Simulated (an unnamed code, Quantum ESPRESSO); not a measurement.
# STM maps of 1T-SbTeI, 1 layer, part 2 of 5

Wanted: constant-height and constant-current maps of 1T-SbTeI, 1 layer.

Quantum ESPRESSO 7.5; plane-wave DFT, PBE, GBRV ultrasoft pseudopotentials; geometry and cross-check by the unnamed code with PAW datasets.

So far. Step 2 (Geometry from the unnamed code): The relaxation lowers the energy by 190 meV an atom.

**3. SCF with pw.x**

The faces differ, yet the run goes without a dipole correction: the window maps sit close to the surface, but its vacuum levels are no clean work functions.

Level of this step: plane-wave DFT, PBE, GBRV ultrasoft pseudopotentials (Quantum ESPRESSO 7.5).

File scf.in:

```
&control
  prefix = 'scf'
  outdir = './out'
  pseudo_dir = './pseudo'
  calculation = 'scf'
  tprnfor = .true.
/
&system
  ibrav = 0
  nat = 3
  ntyp = 3
  ecutwfc = 40
  ecutrho = 200
  occupations = 'smearing'
  smearing = 'gaussian'
  degauss = 0.01
/
&electrons
  conv_thr = 1e-07
  mixing_beta = 0.4
  electron_maxstep = 120
  mixing_mode = 'local-TF'
/
ATOMIC_SPECIES
  I   126.9045  i_pbe_v1.uspp.F.UPF
  Sb  121.7600  sb_pbe_v1.4.uspp.F.UPF
  Te  127.6000  te_pbe_v1.uspp.F.UPF
CELL_PARAMETERS angstrom
  4.27724999997864 0.00000000000000 0.00000000000000
  -2.13862499998932 3.70420715831850 0.00000000000000
  0.00000000000000 0.00000000000000 19.12743055540000
ATOMIC_POSITIONS crystal
  I   0.666666666667 0.333333333333 0.400010815153
  Sb  0.000000000000 0.000000000000 0.507438275782
  Te  0.333333333333 0.666666666667 0.596126898065
K_POINTS automatic
  6 6 1 0 0 0
```

On the command line:

```console
> OMP_NUM_THREADS=1 mpirun -n 2 pw.x -nk 2 -in scf.in > scf.out
```

Log:

```text
Program PWSCF v.7.5 starts
[citation notice left out]

     Parallel version (MPI & OpenMP), running on       2 processor cores
     Number of MPI processes:                 2
     Threads/MPI process:                     1

     MPI processes distributed on     1 nodes
[...]
Current dimensions of program PWSCF are:
     Max number of different atomic species (ntypx) = 10
     Max number of k-points (npk) =  40000
     Max angular momentum in pseudopotentials (lmaxx) =  4
     Message from routine setup:
     using ibrav=0 with symmetry is DISCOURAGED, use correct ibrav instead

     K-points division:     npool     =       2
     Subspace diagonalization in iterative solution of the eigenvalue problem:
     a serial algorithm will be used

     G-vector sticks info
     --------------------
     sticks:   dense  smooth     PW     G-vecs:    dense   smooth      PW
     Sum         913     721    211                97651    69961   11065

     Using Slab Decomposition

     bravais-lattice index     =            0
     lattice parameter (alat)  =       8.0828  a.u.
     unit-cell volume          =    2045.0934 (a.u.)^3
     number of atoms/cell      =            3
     number of atomic types    =            3
     number of electrons       =        28.00
     number of Kohn-Sham states=           18
     kinetic-energy cutoff     =      40.0000  Ry
     charge density cutoff     =     200.0000  Ry
     scf convergence threshold =      1.0E-07
     mixing beta               =       0.4000
     number of iterations used =            8  local-TF  mixing
     Exchange-correlation= SLA  PW   PBE  PBE
                           (   1   4   3   4   0   0   0)

     celldm(1)=   8.082831  celldm(2)=   0.000000  celldm(3)=   0.000000
     celldm(4)=   0.000000  celldm(5)=   0.000000  celldm(6)=   0.000000

     crystal axes: (cart. coord. in units of alat)
               a(1) = (   1.000000   0.000000   0.000000 )
               a(2) = (  -0.500000   0.866025   0.000000 )
               a(3) = (   0.000000   0.000000   4.471899 )

     reciprocal axes: (cart. coord. in units 2 pi/alat)
               b(1) = (  1.000000  0.577350 -0.000000 )
               b(2) = (  0.000000  1.154701  0.000000 )
               b(3) = (  0.000000 -0.000000  0.223619 )

     PseudoPot. # 1 for I  read from file:
     ./pseudo/i_pbe_v1.uspp.F.UPF
     Pseudo is Ultrasoft + core correction, Zval =  7.0
     Generated by new atomic code, or converted to UPF format
     Using radial grid of  893 points,  6 beta functions with:
                l(1) =   0
                l(2) =   0
                l(3) =   1
                l(4) =   1
                l(5) =   2
                l(6) =   2
     Q(r) pseudized with  8 coefficients,  rinner =    1.500   1.500   1.500
                                                       1.500   1.500

     PseudoPot. # 2 for Sb read from file:
     ./pseudo/sb_pbe_v1.4.uspp.F.UPF
     Pseudo is Ultrasoft + core correction, Zval = 15.0
     Generated by new atomic code, or converted to UPF format
     Using radial grid of  891 points,  6 beta functions with:
                l(1) =   0
                l(2) =   0
                l(3) =   1
                l(4) =   1
                l(5) =   2
                l(6) =   2
     Q(r) pseudized with  8 coefficients,  rinner =    1.350   1.350   1.350
                                                       1.350   1.350

     PseudoPot. # 3 for Te read from file:
     ./pseudo/te_pbe_v1.uspp.F.UPF
     Pseudo is Ultrasoft + core correction, Zval =  6.0
     Generated by new atomic code, or converted to UPF format
     Using radial grid of  891 points,  5 beta functions with:
                l(1) =   0
                l(2) =   0
                l(3) =   1
                l(4) =   1
                l(5) =   2
     Q(r) pseudized with  6 coefficients,  rinner =    1.800   1.800   1.800
                                                       1.800   1.800

     atomic species   valence    mass     pseudopotential
     I                 7.00   126.90450     I ( 1.00)
     Sb               15.00   121.76000     Sb( 1.00)
     Te                6.00   127.60000     Te( 1.00)

      6 Sym. Ops. (no inversion) found

   Cartesian axes

     site n.     atom                  positions (alat units)
         1        I      tau(   1) = (   0.5000000   0.2886751   1.7888080  )
         2        Sb     tau(   2) = (   0.0000000   0.0000000   2.2692128  )
         3        Te     tau(   3) = (  -0.0000000   0.5773503   2.6658194  )

     number of k points=     7  Gaussian smearing, width (Ry)=  0.0100
                       cart. coord. in units 2pi/alat
        k(    1) = (   0.0000000   0.0000000   0.0000000), wk =   0.0555556
        k(    2) = (   0.0000000   0.1924501   0.0000000), wk =   0.3333333
        k(    3) = (   0.0000000   0.3849002   0.0000000), wk =   0.3333333
        k(    4) = (   0.0000000  -0.5773503   0.0000000), wk =   0.1666667
        k(    5) = (   0.1666667   0.2886751   0.0000000), wk =   0.3333333
        k(    6) = (   0.1666667   0.4811252   0.0000000), wk =   0.6666667
        k(    7) = (   0.3333333   0.5773503   0.0000000), wk =   0.1111111

     Dense  grid:    97651 G-vectors     FFT dimensions: (  40,  40, 180)

     Smooth grid:    69961 G-vectors     FFT dimensions: (  36,  36, 150)

     Check: negative core charge=   -0.000001

     Initial potential from superposition of free atoms

     starting charge      26.9997, renormalised to      28.0000

     negative rho (up, down):  2.928E-04 0.000E+00
     Starting wfcs are   17 randomized atomic wfcs +    1 random wfcs

     Self-consistent Calculation

     iteration #  1     ecut=    40.00 Ry     beta= 0.40
     Davidson diagonalization with overlap
     ethr =  1.00E-02,  avg # of iterations =  5.6

     negative rho (up, down):  1.857E-06 0.000E+00

     total energy              =    -277.23557634 Ry
     estimated scf accuracy    <       0.45278463 Ry

     iteration #  2     ecut=    40.00 Ry     beta= 0.40
[...]
negative rho (up, down):  2.644E-05 0.000E+00

[...]
total energy              =    -277.11070904 Ry
     estimated scf accuracy    <       0.23818309 Ry

     iteration #  3     ecut=    40.00 Ry     beta= 0.40
[...]
negative rho (up, down):  8.690E-07 0.000E+00

[...]
total energy              =    -277.15537917 Ry
     estimated scf accuracy    <       0.01045605 Ry

     iteration #  4     ecut=    40.00 Ry     beta= 0.40
[...]
negative rho (up, down):  8.858E-08 0.000E+00

[...]
total energy              =    -277.15407216 Ry
     estimated scf accuracy    <       0.00397572 Ry

     iteration #  5     ecut=    40.00 Ry     beta= 0.40
[...]
negative rho (up, down):  4.015E-08 0.000E+00

[...]
total energy              =    -277.15452453 Ry
     estimated scf accuracy    <       0.00040441 Ry

     iteration #  6     ecut=    40.00 Ry     beta= 0.40
[...]
negative rho (up, down):  4.241E-08 0.000E+00

[...]
total energy              =    -277.15453083 Ry
     estimated scf accuracy    <       0.00023893 Ry

     iteration #  7     ecut=    40.00 Ry     beta= 0.40
[...]
negative rho (up, down):  6.131E-07 0.000E+00

[...]
total energy              =    -277.15456700 Ry
     estimated scf accuracy    <       0.00009725 Ry

     iteration #  8     ecut=    40.00 Ry     beta= 0.40
[...]
negative rho (up, down):  1.083E-04 0.000E+00

[...]
total energy              =    -277.15458468 Ry
     estimated scf accuracy    <       0.00002679 Ry

     iteration #  9     ecut=    40.00 Ry     beta= 0.40
[...]
negative rho (up, down):  1.313E-04 0.000E+00

[...]
total energy              =    -277.15459291 Ry
     estimated scf accuracy    <       0.00000772 Ry

     iteration # 10     ecut=    40.00 Ry     beta= 0.40
[...]
negative rho (up, down):  1.728E-04 0.000E+00

[...]
total energy              =    -277.15459414 Ry
     estimated scf accuracy    <       0.00000124 Ry

     iteration # 11     ecut=    40.00 Ry     beta= 0.40
[...]
negative rho (up, down):  1.661E-04 0.000E+00

[...]
total energy              =    -277.15459433 Ry
     estimated scf accuracy    <       0.00000054 Ry

     iteration # 12     ecut=    40.00 Ry     beta= 0.40
[...]
negative rho (up, down):  2.125E-04 0.000E+00

[...]
total energy              =    -277.15459433 Ry
     estimated scf accuracy    <       0.00000012 Ry

     iteration # 13     ecut=    40.00 Ry     beta= 0.40
[...]
negative rho (up, down):  1.804E-04 0.000E+00

[...]
End of self-consistent calculation

          k = 0.0000 0.0000 0.0000 (  8743 PWs)   bands (ev):

   -30.6006 -30.5992 -30.5992 -30.5959 -30.5959 -14.1442 -12.9703  -8.8883
    -3.5796  -2.8308  -2.8308  -2.2418  -2.2418  -1.9905  -0.2454   0.3416
     0.3416   3.0753

          k = 0.0000 0.1925 0.0000 (  8704 PWs)   bands (ev):

   -30.6002 -30.5990 -30.5981 -30.5967 -30.5960 -13.9743 -12.8198  -9.0562
    -4.2492  -3.5623  -3.3139  -2.9895  -2.2506  -1.5324   0.1040   0.7148
     0.9867   3.3955

          k = 0.0000 0.3849 0.0000 (  8754 PWs)   bands (ev):

   -30.6005 -30.5982 -30.5975 -30.5969 -30.5950 -13.5884 -12.4119  -9.6615
    -5.3581  -4.2724  -3.9158  -2.9983  -2.4530  -2.2814   0.4364   1.1560
     1.3920   3.1989

          k = 0.0000-0.5774 0.0000 (  8730 PWs)   bands (ev):

   -30.6008 -30.5988 -30.5969 -30.5967 -30.5940 -13.3699 -12.0678 -10.1863
    -5.7565  -4.4141  -4.1465  -3.1321  -2.5646  -2.5333   0.3984   1.2590
     1.3238   2.9032

          k = 0.1667 0.2887 0.0000 (  8738 PWs)   bands (ev):

   -30.5995 -30.5989 -30.5976 -30.5970 -30.5956 -13.6934 -12.5339  -9.4557
    -4.8660  -4.6176  -3.6754  -3.0160  -2.7227  -1.6464   0.5144   1.1029
     1.3698   3.6294

          k = 0.1667 0.4811 0.0000 (  8760 PWs)   bands (ev):

   -30.5995 -30.5985 -30.5974 -30.5971 -30.5947 -13.3820 -12.0634 -10.1403
    -5.5183  -4.8643  -4.3216  -3.1936  -2.8100  -2.0502   0.7939   1.2619
     1.4820   3.5735

[...]
the Fermi energy is    -0.8666 ev

!    total energy              =    -277.15459433 Ry
     estimated scf accuracy    <       0.00000006 Ry
     smearing contrib. (-TS)   =      -0.00000000 Ry
     internal energy E=F+TS    =    -277.15459433 Ry

     The total energy is F=E-TS. E is the sum of the following terms:
     one-electron contribution =    -681.04238262 Ry
     hartree contribution      =     345.78384049 Ry
     xc contribution           =    -106.79382520 Ry
     ewald contribution        =     164.89777300 Ry

     convergence has been achieved in  13 iterations

     negative rho (up, down):  1.804E-04 0.000E+00

     Forces acting on atoms (cartesian axes, Ry/au):

     atom    1 type  1   force =     0.00000000    0.00000000   -0.00041238
     atom    2 type  2   force =     0.00000000    0.00000000   -0.00030605
     atom    3 type  3   force =     0.00000000    0.00000000    0.00071844

     Total force =     0.000883     Total SCF correction =     0.000488
     SCF correction compared to forces is large: reduce conv_thr to get better values

[...]
=------------------------------------------------------------------------------=
   JOB DONE.
=------------------------------------------------------------------------------=
```

Numbers from this step:

| Item | Value |
| --- | --- |
| free energy | -3770.8804 eV |
| Fermi energy | -0.8666 eV |

**4. Electrostatic potential**

The electrostatic potential (plot_num = 11) is written and averaged over planes.

File pot.in:

```
&inputpp
  prefix = 'scf'
  outdir = './out'
  filplot = 'pot.dat'
  plot_num = 11
/
```

On the command line:

```console
> OMP_NUM_THREADS=1 mpirun -n 2 pp.x -in pot.in > pot.out
```

Log:

```text
[banner, memory and clock lines left out]
Program POST-PROC v.7.5 starts

          URL

     ./out/scf.save/

     IMPORTANT: XC functional enforced from input :
     Exchange-correlation= PBE
                           (   1   4   3   4   0   0   0)
     Any further DFT definition will be discarded
     Please, verify this is what you really want

     Check: negative core charge=   -0.000001

     negative rho (up, down):  1.804E-04 0.000E+00

     Calling punch_plot, plot_num =  11
     Writing data to file  pot.dat
     Message from routine chdens:
     namelist plot not found or invalid, exiting
```

This step gave:

| Quantity | Value |
| --- | --- |
| slope of the potential above | 0.03833 eV/Å |
| upper vacuum line continued to the top atoms, over the Fermi level | 4.470 eV |
| slope of the potential below | 0.03819 eV/Å |
| lower vacuum line continued to the bottom atoms, over the Fermi level | 5.059 eV |

Electrostatic potential energy of an electron; zero at the Fermi level, which the smearing puts inside the gap. Potential energy, planar mean against z:

| z (Å) | potential energy, planar mean (eV) |
| --- | --- |
| 0.0 | 4.77 |
| 0.5 | 4.79 |
| 1.0 | 4.80 |
| 1.5 | 4.82 |
| 2.0 | 4.84 |
| 2.5 | 4.86 |
| 3.0 | 4.88 |
| 3.5 | 4.90 |
| 4.0 | 4.92 |
| 4.5 | 4.93 |
| 5.0 | 4.94 |
| 5.5 | 4.89 |
| 6.0 | 4.62 |
| 6.5 | 3.36 |
| 7.0 | -2.46 |
| 7.5 | -10.0 |
| 8.0 | -8.27 |
| 8.5 | -1.32 |
| 9.0 | -2.89 |
| 9.5 | -8.64 |
| 10.0 | -8.39 |
| 10.5 | -3.43 |
| 11.0 | 9.21 |
| 11.5 | 15.3 |
| 12.0 | 5.89 |
| 12.5 | 2.40 |
| 13.0 | 4.00 |
| 13.5 | 4.42 |
| 14.0 | 4.54 |
| 14.5 | 4.58 |
| 15.0 | 4.61 |
| 15.5 | 4.63 |
| 16.0 | 4.65 |
| 16.5 | 4.67 |
| 17.0 | 4.69 |
| 17.5 | 4.70 |
| 18.0 | 4.72 |
| 18.5 | 4.74 |
| 19.0 | 4.76 |

The vacuum slopes by 38 meV/Å, alike on both sides: the field of the images of an uncorrected polar slab, so these levels are no clean work functions.

**5. Denser mesh at fixed density**

An energy window needs more k-points and empty bands than the ground state, and tightly converged tails in the vacuum.

nscf.in, as its differences from the input of step 3:

```diff
@@ -1,7 +1,6 @@
 &control
-  prefix = 'scf'
+  prefix = 'nscf'
   outdir = './out'
   pseudo_dir = './pseudo'
-  calculation = 'scf'
-  tprnfor = .true.
+  calculation = 'nscf'
 /
@@ -16,5 +15,6 @@
   degauss = 0.01
+  nbnd = 21
 /
 &electrons
-  conv_thr = 1e-07
+  conv_thr = 1e-09
   mixing_beta = 0.4
@@ -22,2 +22,3 @@
   mixing_mode = 'local-TF'
+  diago_full_acc = .true.
 /
@@ -36,2 +37,2 @@
 K_POINTS automatic
-  6 6 1 0 0 0
+  18 18 1 0 0 0
```

On the command line:

```console
> cp -r out/scf.save out/nscf.save
> cp out/scf.xml out/nscf.xml
> OMP_NUM_THREADS=1 mpirun -n 2 pw.x -nk 1 -in nscf.in > nscf.out
```

Log:

```text
[banner, memory and clock lines left out]
Program PWSCF v.7.5 starts
[citation notice left out]

[...]
Message from routine setup:
[...]
bravais-lattice index     =            0
     lattice parameter (alat)  =       8.0828  a.u.
     unit-cell volume          =    2045.0934 (a.u.)^3
     number of atoms/cell      =            3
     number of atomic types    =            3
     number of electrons       =        28.00
     number of Kohn-Sham states=           21
     kinetic-energy cutoff     =      40.0000  Ry
     charge density cutoff     =     200.0000  Ry
     Exchange-correlation= SLA  PW   PBE  PBE
                           (   1   4   3   4   0   0   0)

[...]
PseudoPot. # 1 for I  read from file:
     ./pseudo/i_pbe_v1.uspp.F.UPF
     Pseudo is Ultrasoft + core correction, Zval =  7.0
     Generated by new atomic code, or converted to UPF format
     Using radial grid of  893 points,  6 beta functions with:
                l(1) =   0
                l(2) =   0
                l(3) =   1
                l(4) =   1
                l(5) =   2
                l(6) =   2
     Q(r) pseudized with  8 coefficients,  rinner =    1.500   1.500   1.500
                                                       1.500   1.500

     PseudoPot. # 2 for Sb read from file:
     ./pseudo/sb_pbe_v1.4.uspp.F.UPF
     Pseudo is Ultrasoft + core correction, Zval = 15.0
     Generated by new atomic code, or converted to UPF format
     Using radial grid of  891 points,  6 beta functions with:
                l(1) =   0
                l(2) =   0
                l(3) =   1
                l(4) =   1
                l(5) =   2
                l(6) =   2
     Q(r) pseudized with  8 coefficients,  rinner =    1.350   1.350   1.350
                                                       1.350   1.350

     PseudoPot. # 3 for Te read from file:
     ./pseudo/te_pbe_v1.uspp.F.UPF
     Pseudo is Ultrasoft + core correction, Zval =  6.0
     Generated by new atomic code, or converted to UPF format
     Using radial grid of  891 points,  5 beta functions with:
                l(1) =   0
                l(2) =   0
                l(3) =   1
                l(4) =   1
                l(5) =   2
     Q(r) pseudized with  6 coefficients,  rinner =    1.800   1.800   1.800
                                                       1.800   1.800

     atomic species   valence    mass     pseudopotential
     I                 7.00   126.90450     I ( 1.00)
     Sb               15.00   121.76000     Sb( 1.00)
     Te                6.00   127.60000     Te( 1.00)

      6 Sym. Ops. (no inversion) found

[...]
number of k points=    37  Gaussian smearing, width (Ry)=  0.0100
[...]
Dense  grid:    97651 G-vectors     FFT dimensions: (  40,  40, 180)

     Smooth grid:    69961 G-vectors     FFT dimensions: (  36,  36, 150)

     Check: negative core charge=   -0.000001

     The potential is recalculated from file :
     ./out/nscf.save/charge-density

     negative rho (up, down):  1.804E-04 0.000E+00
     Starting wfcs are   17 randomized atomic wfcs +    4 random wfcs

     Band Structure Calculation
     Davidson diagonalization with overlap

     ethr =  3.57E-12,  avg # of iterations = 74.2

     End of band structure calculation

          k = 0.0000 0.0000 0.0000 (  8743 PWs)   bands (ev):

   -30.6016 -30.6002 -30.6002 -30.5969 -30.5969 -14.1427 -12.9701  -8.8882
    -3.5785  -2.8299  -2.8299  -2.2410  -2.2410  -1.9906  -0.2450   0.3417
     0.3417   3.0758   3.4915   4.0136   4.6658

          k = 0.0000 0.0642 0.0000 (  8684 PWs)   bands (ev):

   -30.6015 -30.6002 -30.6000 -30.5970 -30.5969 -14.1229 -12.9531  -8.9049
    -3.6105  -3.0671  -2.9060  -2.4131  -2.2286  -1.7860  -0.0956   0.3429
     0.3930   3.1211   3.5119   4.0636   4.6805

[...]
the Fermi energy is    -0.8504 ev
     (compare with:    -0.8666 eV, computed in scf)

[...]
```

Read from the output:

* Fermi energy: -0.8504 eV

(Part 2 of 5 ends here.)

[Logs are printed without paths, hosts, clocks, repeated set-up lines and the standing remarks that a program may print on its own settings, such as how far it seeks lower states.]

[Hosts, paths, dates, database ids (printed as entryN), source tags and the programs' standing remarks are cut or masked in the printed files.]

[Maps of the electrostatic potential energy from the unnamed code leave out the sawtooth potential of an applied field or a dipole correction, so their vacuum need not be flat; planar profiles and work functions include it.]
